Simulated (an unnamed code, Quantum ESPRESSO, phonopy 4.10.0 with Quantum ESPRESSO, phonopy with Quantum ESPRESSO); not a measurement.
**Sr3Nb (Pm-3m): what a setting does to phonons from forces**

Aim: how the phonons of Sr3Nb (Pm-3m) from displaced cells move with one setting.

Program: Quantum ESPRESSO 7.5. Level of theory: DFT PBE, scalar-relativistic, plane waves, PseudoDojo norm-conserving pseudopotentials (first level). Results are calculated unless marked as measured.

The structure was built from a prototype and need not be the compound's stable phase.

## Step 1: Set-up

Symmetry: Pm-3m, No. 221, cubic system. Conventional cell: a = 5.601 Å, b = 5.601 Å, c = 5.601 Å, α = 90.00°, β = 90.00°, γ = 90.00°. Nb has 12 Sr at 3.96 Å nearest. Nearest to Sr lie 8 Sr at 3.96 Å and 4 Nb at 3.96 Å. Farther neighbours are not listed.

## Step 2: A probe with smearing

A cheap run with smearing and empty bands tells whether the crystal has a gap, which sets the smearing width and the k meshes later on.

This step: DFT PBE, scalar-relativistic, plane waves, PAW; PAW set soft_1 (unnamed code).

input.yaml reads:

```yaml
crystal:
  lattice:
    - [5.60068019, 0.0, 0.0]
    - [0.0, 5.60068019, 0.0]
    - [0.0, 0.0, 5.60068019]
  atoms:
    - { symbol: Nb, position: [0.0, 0.0, 0.0] }
    - { symbol: Sr, position: [0.0, 0.5, 0.5] }
    - { symbol: Sr, position: [0.5, 0.0, 0.5] }
    - { symbol: Sr, position: [0.5, 0.5, 0.0] }
kpoints:
  mp_grid: { grid: [4, 4, 4] }
hamiltonian:
  xc: pbe
  pseudopotentials: { kind: paw, paw: { folder: soft_1 } }
scf:
  occupations: { method: gaussian, width: 0.1 }
output:
  forces: true
  stress: true
  eigenvalues: true
```

Launch:

```
> dft run input.yaml --threads 4 --pin off --max-ram 9216MiB --backend cpu --events-out ev --progress --plain --runs-dir out
```

Numbers of over 12 decimals in the logs are rounded to 6 here.

Log:

```text
Engine: dft, aarch64-unknown-linux-gnu
Pseudopotentials: kind: paw
Pseudopotential: Nb, paw, valence charge 13, recommended cutoff 420 eV (normal), soft_1/Nb.paw
Pseudopotential: Sr, paw, valence charge 10, recommended cutoff 420 eV (normal), soft_1/Sr.paw
Functional definition: PBE
  parameter kappa = 0.804
  parameter beta = 0.066725
  exchange = pbe_x(kappa = kappa, mu = beta*pi^2/3)
  correlation = pbe_c(beta = beta)
Crystal: 4 atoms, lattice volume = 175.680 Å³
Basis set: ecut = 420 eV, 3407 PW (Γ), exchange–correlation on 80×80×80 points (8 copies of the dense FFT grid, shifted against one another)
Bands: 26, of which v1, the nominal top of the filled ones, is band 22 counted from 1 (21 counted from 0)
Symmetry: 48 space group operations
Space group: Pm-3m (ITA 221), of the structure as read, at distance tolerance 5.6e-5 Å
k-points: 10 of 64
[...]
E_smearing   = -0.063638  (= −TS)
  E_closure    = 0.000000  (closes the sum)
  Σ components = -15181.256748   (vs F -15181.256748, Δ=0.00e0)
--- Forces (eV/Å), atoms counted from 1 ---
  atom   1  Nb     0.00000000     0.00000000    -0.00000000
  atom   2  Sr    -0.00000000     0.00000000    -0.00000000
  atom   3  Sr     0.00000000     0.00000000    -0.00000000
  atom   4  Sr    -0.00000000    -0.00000000     0.00000000
  max |Σ_I F_I| component: 4.40e-30 eV/Å
--- Stress (GPa, compression-positive) ---
       -2.498932       0.000000       0.000000
        0.000000      -2.498932       0.000000
        0.000000      -0.000000      -2.498932
  P = ⅓ Tr σ = -2.4989 GPa (-24.989 kbar)
--- Band table (eV; the first three rows and the last of 10) ---
  k-point 0: bands = [... 18 lower, 5.4402, 5.4402, 6.0392, 6.0392, 6.0392, 8.0532, 8.0532, 8.0532]
  k-point 1: bands = [... 18 lower, 5.6617, 5.7554, 6.1573, 6.1582, 6.1582, 7.3066, 7.6149, 7.6149]
  k-point 2: bands = [... 18 lower, 5.9231, 6.3058, 6.3306, 6.3306, 6.4349, 6.7988, 7.2592, 7.2592]
  k-point 9: bands = [... 18 lower, 5.1869, 5.1869, 6.8107, 6.8107, 6.9045, 6.9045, 6.9045, 6.9477]
[key lines of the parts left out:]
SCF converged after 12 iterations
Free energy (F): -15181.256748 eV
Fermi energy:    6.327025 eV
```

Wall time 1.1 s (4 threads of Arm Neoverse V2, shared host); peak memory 0.43 GiB.

Worked out from the results:

* pressure: -2.499 GPa
* volume per atom: 43.92 Å³
* gap on the k-mesh: 0 eV

No gap opens on this mesh, so smearing is kept; the start stands at -2.5 GPa.

## Step 3: The level's own cell, Quantum ESPRESSO PBE

A level has its own equilibrium cell, which is sought here. Plane waves with PseudoDojo NC potentials: the basis doesn't move with the atoms and converges with the cutoff.

This step: DFT PBE, scalar-relativistic, plane waves, PseudoDojo norm-conserving pseudopotentials (Quantum ESPRESSO 7.5).

relax.py reads:

```python
import os
import numpy as np
from ase.io import read, write
from ase.calculators.espresso import Espresso, EspressoProfile
from ase.constraints import FixSymmetry
from ase.optimize import BFGS
from ase.filters import FrechetCellFilter

def calculator(label):
    return Espresso(profile=EspressoProfile(command='mpirun -n 4 pw.x -nk 4', pseudo_dir=os.path.abspath('pseudo')), directory=label,
                    pseudopotentials={'Nb': 'Nb.upf', 'Sr': 'Sr.upf'}, kpts=(8, 8, 8),
                    input_data=dict(ecutwfc=86.0, ecutrho=344.0, occupations='smearing', smearing='fd', degauss=0.00735, conv_thr=1e-10,
                                    mixing_beta=0.7, electron_maxstep=200, tprnfor=True, tstress=True))

atoms = read('POSCAR')
atoms.set_constraint(FixSymmetry(atoms, symprec=1e-3))
atoms.calc = calculator('relax')
opt = BFGS(FrechetCellFilter(atoms), trajectory='relax.traj')
if not opt.run(fmax=0.002, steps=80):
    raise RuntimeError('relaxation not converged')
print('cell', atoms.cell.cellpar().round(4), 'volume per atom', round(atoms.get_volume() / len(atoms), 4))
```

POSCAR reads:

```
Nb Sr
 1.0000000000000000
     5.6006801900000003    0.0000000000000000    0.0000000000000000
     0.0000000000000000    5.6006801900000003    0.0000000000000000
     0.0000000000000000    0.0000000000000000    5.6006801900000003
 Nb  Sr 
   1   3
Direct
  0.0000000000000000  0.0000000000000000  0.0000000000000000
  0.0000000000000000  0.5000000000000000  0.5000000000000000
  0.5000000000000000  0.0000000000000000  0.5000000000000000
  0.5000000000000000  0.5000000000000000  0.0000000000000000
```

Launch:

```
> python relax.py
```

Log:

```text

```

The run was cut off at its time limit.

No relaxed cell came of it, so the runs below take the starting cell.

## Step 4: Forces on displaced atoms, k mesh 3×3×3

At the zone centre all cells move alike, so single atoms of the unit cell are moved, by 0.02 Å along the few directions that symmetry leaves unlike. No relaxation ended before, so this is the starting cell.

forces.py reads:

```python
import os
import numpy as np
from ase.io import read, write
from ase.calculators.espresso import Espresso, EspressoProfile
from glob import glob

def calculator(label):
    return Espresso(profile=EspressoProfile(command='mpirun -n 4 pw.x -nk 4', pseudo_dir=os.path.abspath('pseudo')), directory=label,
                    pseudopotentials={'Nb': 'Nb.upf', 'Sr': 'Sr.upf'}, kpts=(3, 3, 3),
                    input_data=dict(ecutwfc=74.0, ecutrho=296.0, occupations='smearing', smearing='fd', degauss=0.00735, conv_thr=1e-10,
                                    mixing_beta=0.7, electron_maxstep=200, tprnfor=True, tstress=False))

forces = []
for name in sorted(glob('POSCAR-*')):
    atoms = read(name, format='vasp')
    atoms.calc = calculator(name.replace('POSCAR', 'disp'))
    forces.append(atoms.get_forces())
    print(name, 'energy', round(atoms.get_potential_energy(), 6), 'eV  largest force', round(float(abs(forces[-1]).max()), 5), 'eV/A', flush=True)
np.save('forces.npy', np.array(forces))
```

POSCAR is that of step 3.

displace.py reads:

```python
import phonopy
from phonopy.interface.calculator import read_crystal_structure, write_supercells_with_displacements

cell, info = read_crystal_structure('POSCAR', interface_mode='vasp')
ph = phonopy.Phonopy(cell, supercell_matrix=[1, 1, 1], primitive_matrix='P')
ph.generate_displacements(distance=0.02)
write_supercells_with_displacements('vasp', ph.supercell, ph.supercells_with_displacements)
ph.save('phonopy_disp.yaml')
print(len(ph.supercells_with_displacements), 'displaced supercells of', len(ph.supercell), 'atoms')
```

Launch:

```
> python displace.py
> python forces.py
```

Log:

```text
POSCAR-001 energy -4485.905329 eV  largest force 0.01805 eV/A
POSCAR-002 energy -4485.905015 eV  largest force 0.04769 eV/A
```

The largest force components lie between 0.018 and 0.048 eV/Å.

## Step 5: From forces to phonons, k mesh 3×3×3

Forces over shifts give the constants, symmetry fills in the rest, and the drift of the forces is removed so that the acoustic modes vanish at Γ.

phonons.py reads:

```python
import numpy as np
import phonopy

ph = phonopy.load('phonopy_disp.yaml', produce_fc=False, is_nac=False)
f = np.load('forces.npy')
ph.forces = f - f.mean(axis=1, keepdims=True)
ph.produce_force_constants()
ph.symmetrize_force_constants()
ph.run_qpoints([[0, 0, 0]])
print('THz', np.round(ph.qpoints.frequencies[0], 3))
ph.set_irreps([0, 0, 0], degeneracy_tolerance=0.05)
ph.show_irreps()
```

Launch:

```
> python phonons.py
```

Log:

```text
THz [0.    0.    0.    1.713 1.713 1.713 2.207 2.207 2.207 3.576 3.576 3.576]

-------------------------------
  Irreducible representations
-------------------------------
q-point: [0. 0. 0.]
Point group: m-3m
Point group at q-point: m-3m

Original rotation matrices:

     1         2         3         4         5         6
 --------  --------  --------  --------  --------  --------
  1  0  0  -1  0  0   0 -1  0   0  1  0  -1  0  0   1  0  0
  0  1  0   0 -1  0   1  0  0  -1  0  0   0 -1  0   0  1  0
  0  0  1   0  0 -1   0  0  1   0  0 -1   0  0  1   0  0 -1

     7         8         9        10        11        12
 --------  --------  --------  --------  --------  --------
  0  1  0   0 -1  0   1  0  0  -1  0  0   0 -1  0   0  1  0
 -1  0  0   1  0  0   0 -1  0   0  1  0  -1  0  0   1  0  0
  0  0  1   0  0 -1   0  0 -1   0  0  1   0  0 -1   0  0  1

    13        14        15        16        17        18
 --------  --------  --------  --------  --------  --------
 -1  0  0   1  0  0   0  1  0   0 -1  0   0  0  1   0  0 -1
  0  1  0   0 -1  0   1  0  0  -1  0  0   1  0  0  -1  0  0
  0  0 -1   0  0  1   0  0 -1   0  0  1   0  1  0   0 -1  0

    19        20        21        22        23        24
 --------  --------  --------  --------  --------  --------
  0  0  1   0  0 -1   0  0  1   0  0 -1   0  0  1   0  0 -1
  0 -1  0   0  1  0  -1  0  0   1  0  0   0  1  0   0 -1  0
  1  0  0  -1  0  0   0 -1  0   0  1  0  -1  0  0   1  0  0

    25        26        27        28        29        30
 --------  --------  --------  --------  --------  --------
  0  0 -1   0  0  1   0  0 -1   0  0  1   0  0 -1   0  0  1
  1  0  0  -1  0  0   0 -1  0   0  1  0  -1  0  0   1  0  0
  0 -1  0   0  1  0  -1  0  0   1  0  0   0  1  0   0 -1  0

    31        32        33        34        35        36
 --------  --------  --------  --------  --------  --------
  0  0 -1   0  0  1   0  1  0   0 -1  0   1  0  0  -1  0  0
[...]
37        38        39        40        41        42
 --------  --------  --------  --------  --------  --------
[...]
43        44        45        46        47        48
 --------  --------  --------  --------  --------  --------
[...]
Transformation matrix:

 1.000  0.000  0.000
 0.000  1.000  0.000
 0.000  0.000  1.000

Rotation matrices after transformation matrix:

     E         i        C4        S4       C4^2       sgh
 --------  --------  --------  --------  --------  --------
[...]
C4        S4       C4^2       sgh       C2        sgd
 --------  --------  --------  --------  --------  --------
[...]
C4^2       sgh       C2        sgd       C3        S6
 --------  --------  --------  --------  --------  --------
[...]
C2        sgd       C3        S6        C4        S4
 --------  --------  --------  --------  --------  --------
[...]
C3        S6        C2        sgd       C3        S6
 --------  --------  --------  --------  --------  --------
[...]
C4        S4        C3        S6        C4        S4
 --------  --------  --------  --------  --------  --------
[...]
0  1  0   0 -1  0   0  0  1   0  0 -1   0  0  1   0  0 -1
  1  0  0  -1  0  0   1  0  0  -1  0  0   0 -1  0   0  1  0

    C3        S6        C2        sgd       C3        S6
 --------  --------  --------  --------  --------  --------
  0 -1  0   0  1  0  -1  0  0   1  0  0   0 -1  0   0  1  0
  0  0  1   0  0 -1   0  0  1   0  0 -1   0  0 -1   0  0  1
 -1  0  0   1  0  0   0  1  0   0 -1  0   1  0  0  -1  0  0

    C2        sgd       C3        S6        C4        S4
 --------  --------  --------  --------  --------  --------
 -1  0  0   1  0  0   0  1  0   0 -1  0   1  0  0  -1  0  0
  0  0 -1   0  0  1   0  0 -1   0  0  1   0  0 -1   0  0  1
  0 -1  0   0  1  0  -1  0  0   1  0  0   0  1  0   0 -1  0

Character table:

  1 (  -0.000): T1u
    ( 3,   0.0) ( 3, 180.0) ( 1,   0.0) ( 1, 180.0) ( 1, 180.0) ( 1,   0.0)
    ( 1,   0.0) ( 1, 180.0) ( 1, 180.0) ( 1,   0.0) ( 1, 180.0) ( 1,   0.0)
    ( 1, 180.0) ( 1,   0.0) ( 1, 180.0) ( 1,   0.0) ( 0,   0.0) ( 0,   0.0)
    ( 1, 180.0) ( 1,   0.0) ( 0,   0.0) ( 0,   0.0) ( 1,   0.0) ( 1, 180.0)
    ( 0,   0.0) ( 0,   0.0) ( 1, 180.0) ( 1,   0.0) ( 0,   0.0) ( 0,   0.0)
    ( 1,   0.0) ( 1, 180.0) ( 0,   0.0) ( 0,   0.0) ( 1,   0.0) ( 1, 180.0)
    ( 0,   0.0) ( 0,   0.0) ( 1, 180.0) ( 1,   0.0) ( 0,   0.0) ( 0,   0.0)
    ( 1, 180.0) ( 1,   0.0) ( 0,   0.0) ( 0,   0.0) ( 1,   0.0) ( 1, 180.0)

  4 (   1.713): T1u
    ( 3,   0.0) ( 3, 180.0) ( 1,   0.0) ( 1, 180.0) ( 1, 180.0) ( 1,   0.0)
    ( 1,   0.0) ( 1, 180.0) ( 1, 180.0) ( 1,   0.0) ( 1, 180.0) ( 1,   0.0)
    ( 1, 180.0) ( 1,   0.0) ( 1, 180.0) ( 1,   0.0) ( 0,   0.0) ( 0,   0.0)
    ( 1, 180.0) ( 1,   0.0) ( 0,   0.0) ( 0,   0.0) ( 1,   0.0) ( 1, 180.0)
    ( 0,   0.0) ( 0,   0.0) ( 1, 180.0) ( 1,   0.0) ( 0,   0.0) ( 0,   0.0)
    ( 1,   0.0) ( 1, 180.0) ( 0,   0.0) ( 0,   0.0) ( 1,   0.0) ( 1, 180.0)
    ( 0,   0.0) ( 0,   0.0) ( 1, 180.0) ( 1,   0.0) ( 0,   0.0) ( 0,   0.0)
    ( 1, 180.0) ( 1,   0.0) ( 0,   0.0) ( 0,   0.0) ( 1,   0.0) ( 1, 180.0)

  7 (   2.207): T2u
[...]
10 (   3.576): T1u
    ( 3,   0.0) ( 3, 180.0) ( 1,   0.0) ( 1, 180.0) ( 1, 180.0) ( 1,   0.0)
    ( 1,   0.0) ( 1, 180.0) ( 1, 180.0) ( 1,   0.0) ( 1, 180.0) ( 1,   0.0)
    ( 1, 180.0) ( 1,   0.0) ( 1, 180.0) ( 1,   0.0) ( 0,   0.0) ( 0,   0.0)
    ( 1, 180.0) ( 1,   0.0) ( 0,   0.0) ( 0,   0.0) ( 1,   0.0) ( 1, 180.0)
    ( 0,   0.0) ( 0,   0.0) ( 1, 180.0) ( 1,   0.0) ( 0,   0.0) ( 0,   0.0)
    ( 1,   0.0) ( 1, 180.0) ( 0,   0.0) ( 0,   0.0) ( 1,   0.0) ( 1, 180.0)
    ( 0,   0.0) ( 0,   0.0) ( 1, 180.0) ( 1,   0.0) ( 0,   0.0) ( 0,   0.0)
    ( 1, 180.0) ( 1,   0.0) ( 0,   0.0) ( 0,   0.0) ( 1,   0.0) ( 1, 180.0)
```

Worked out from the results:

```yaml
highest_optical_zone_centre_mode_no_lo_to_term: 119.3 cm⁻¹
lowest_optical_zone_centre_mode: 57.13 cm⁻¹
```

No LO-TO term; unit eigenvectors of the mass-weighted matrix. The modes at Γ (shares of kinetic energy by element, %):

| mode | frequency (cm⁻¹) | symmetry | Nb % | Sr % |
| --- | --- | --- | --- | --- |
| 1 | 0.0 | T1u | 26 | 74 |
| 2 | 0.0 | T1u | 26 | 74 |
| 3 | 0.0 | T1u | 26 | 74 |
| 4 | 57.1 | T1u | 72 | 28 |
| 5 | 57.1 | T1u | 72 | 28 |
| 6 | 57.1 | T1u | 72 | 28 |
| 7 | 73.6 | T2u | 0 | 100 |
| 8 | 73.6 | T2u | 0 | 100 |
| 9 | 73.6 | T2u | 0 | 100 |
| 10 | 119.3 | T1u | 2 | 98 |
| 11 | 119.3 | T1u | 2 | 98 |
| 12 | 119.3 | T1u | 2 | 98 |

Displacements in mode 4 (57.1 cm⁻¹), the largest set to 1:
```
Nb1 -0.11  0.39  1.00
Sr2  0.02 -0.17 -0.44
Sr3  0.05 -0.07 -0.44
Sr4  0.05 -0.17 -0.19
```

Displacements in mode 12 (119.3 cm⁻¹), the largest set to 1:
```
Nb1  0.00  0.13 -0.16
Sr2  0.00  0.33 -0.41
Sr3  0.00 -0.81 -0.41
Sr4  0.00  0.33  1.00
```

The lowest optical mode at Γ lies at 57 cm⁻¹.

## Step 6: Displaced cells, k mesh 4×4×4

Forces are sums over the zone, so the k mesh is scanned at a fixed cell. No relaxation ended before, so this is the starting cell.

forces.py: that of step 4 with these lines changed.

```diff
@@ -8,3 +8,3 @@
     return Espresso(profile=EspressoProfile(command='mpirun -n 4 pw.x -nk 4', pseudo_dir=os.path.abspath('pseudo')), directory=label,
-                    pseudopotentials={'Nb': 'Nb.upf', 'Sr': 'Sr.upf'}, kpts=(3, 3, 3),
+                    pseudopotentials={'Nb': 'Nb.upf', 'Sr': 'Sr.upf'}, kpts=(4, 4, 4),
                     input_data=dict(ecutwfc=74.0, ecutrho=296.0, occupations='smearing', smearing='fd', degauss=0.00735, conv_thr=1e-10,
```

POSCAR is that of step 4.

displace.py is that of step 4.

Launch:

```
> python displace.py
> python forces.py
```

Log:

```text
POSCAR-001 energy -4485.897128 eV  largest force 0.01875 eV/A
POSCAR-002 energy -4485.896824 eV  largest force 0.04691 eV/A
```

The largest force components lie between 0.019 and 0.047 eV/Å.

## Step 7: From forces to phonons, k mesh 4×4×4

phonons.py is that of step 5.

Launch:

```
> python phonons.py
```

Log:

```text
THz [-0.     0.     0.     1.759  1.759  1.759  2.234  2.234  2.234  3.55
  3.55   3.55 ]

-------------------------------
  Irreducible representations
-------------------------------
q-point: [0. 0. 0.]
Point group: m-3m
Point group at q-point: m-3m

Original rotation matrices:

     1         2         3         4         5         6
 --------  --------  --------  --------  --------  --------
  1  0  0  -1  0  0   0 -1  0   0  1  0  -1  0  0   1  0  0
  0  1  0   0 -1  0   1  0  0  -1  0  0   0 -1  0   0  1  0
  0  0  1   0  0 -1   0  0  1   0  0 -1   0  0  1   0  0 -1

     7         8         9        10        11        12
 --------  --------  --------  --------  --------  --------
[...]
13        14        15        16        17        18
 --------  --------  --------  --------  --------  --------
[...]
37        38        39        40        41        42
[...]
43        44        45        46        47        48
[...]
Transformation matrix:

 1.000  0.000  0.000
 0.000  1.000  0.000
 0.000  0.000  1.000

[...]
C4^2       sgh       C2        sgd       C3        S6
[...]
C2        sgd       C3        S6        C4        S4
[...]
C3        S6        C2        sgd       C3        S6
[...]
C4        S4        C3        S6        C4        S4
[...]
C3        S6        C2        sgd       C3        S6
 --------  --------  --------  --------  --------  --------
[...]
C2        sgd       C3        S6        C4        S4
 --------  --------  --------  --------  --------  --------
[...]
0  0 -1   0  0  1   0  0 -1   0  0  1   0  0 -1   0  0  1
  0 -1  0   0  1  0  -1  0  0   1  0  0   0  1  0   0 -1  0

Character table:

  1 (  -0.000): T1u
    ( 3,   0.0) ( 3, 180.0) ( 1,   0.0) ( 1, 180.0) ( 1, 180.0) ( 1,   0.0)
    ( 1,   0.0) ( 1, 180.0) ( 1, 180.0) ( 1,   0.0) ( 1, 180.0) ( 1,   0.0)
    ( 1, 180.0) ( 1,   0.0) ( 1, 180.0) ( 1,   0.0) ( 0,   0.0) ( 0,   0.0)
[...]
4 (   1.759): T1u
[...]
7 (   2.234): T2u
[...]
10 (   3.550): T1u
[...]
( 0,   0.0) ( 0,   0.0) ( 1, 180.0) ( 1,   0.0) ( 0,   0.0) ( 0,   0.0)
    ( 1, 180.0) ( 1,   0.0) ( 0,   0.0) ( 0,   0.0) ( 1,   0.0) ( 1, 180.0)
```

The highest optical mode goes from 119.3 cm⁻¹ in the first run to 118.4 cm⁻¹ in the same cell.

## Step 8: The two compared: Quantum ESPRESSO PBE PseudoDojo 74, k 3x3x3 and Quantum ESPRESSO PBE PseudoDojo 74, k 4x4x4

Modes are matched by rank at each shared wavevector, so modes of unlike symmetry can be paired where their order differs.

Worked out from the results:

| Quantity | Value |
| --- | --- |
| root-mean-square difference | 1.14 cm⁻¹ |
| largest difference | 1.53 cm⁻¹ |

Mode numbers are those of the first run; the acoustic modes at Γ are left out. Frequencies side by side, by row:

```
q (reciprocal lattice)  mode  Quantum ESPRESSO PBE PseudoDojo 74, k 3x3x3 (cm⁻¹)  Quantum ESPRESSO PBE PseudoDojo 74, k 4x4x4 (cm⁻¹)
                 0 0 0     4                                               57.13                                               58.66
                 0 0 0     5                                               57.13                                               58.66
                 0 0 0     6                                               57.13                                               58.66
                 0 0 0     7                                               73.63                                               74.52
                 0 0 0     8                                               73.63                                               74.52
                 0 0 0     9                                               73.63                                               74.52
                 0 0 0    10                                               119.3                                               118.4
                 0 0 0    11                                               119.3                                               118.4
                 0 0 0    12                                               119.3                                               118.4
```

The largest difference on the solved modes is 1.53 cm⁻¹, 1.3 % of the first level's highest frequency.

## Step 9: Forces on displaced atoms, k mesh 6×6×6

No relaxation ended before, so this is the starting cell.

forces.py: that of step 6 with these lines changed.

```diff
@@ -8,3 +8,3 @@
     return Espresso(profile=EspressoProfile(command='mpirun -n 4 pw.x -nk 4', pseudo_dir=os.path.abspath('pseudo')), directory=label,
-                    pseudopotentials={'Nb': 'Nb.upf', 'Sr': 'Sr.upf'}, kpts=(4, 4, 4),
+                    pseudopotentials={'Nb': 'Nb.upf', 'Sr': 'Sr.upf'}, kpts=(6, 6, 6),
                     input_data=dict(ecutwfc=74.0, ecutrho=296.0, occupations='smearing', smearing='fd', degauss=0.00735, conv_thr=1e-10,
```

POSCAR is that of step 6.

displace.py is that of step 6.

Launch:

```
> python displace.py
> python forces.py
```

Log:

```text
POSCAR-001 energy -4485.898851 eV  largest force 0.01824 eV/A
POSCAR-002 energy -4485.898541 eV  largest force 0.04715 eV/A
```

The largest force components lie between 0.018 and 0.047 eV/Å.

[end of part 1 of 2]

[Host names and launcher messages were left out of these logs when they were recorded.]

[Logs are printed without paths, hosts, clocks, repeated set-up lines and the standing remarks that a program may print on its own settings, such as how far it seeks lower states.]

[Hosts, paths, dates, database ids (printed as entryN), source tags and the programs' standing remarks are cut or masked in the printed files.]
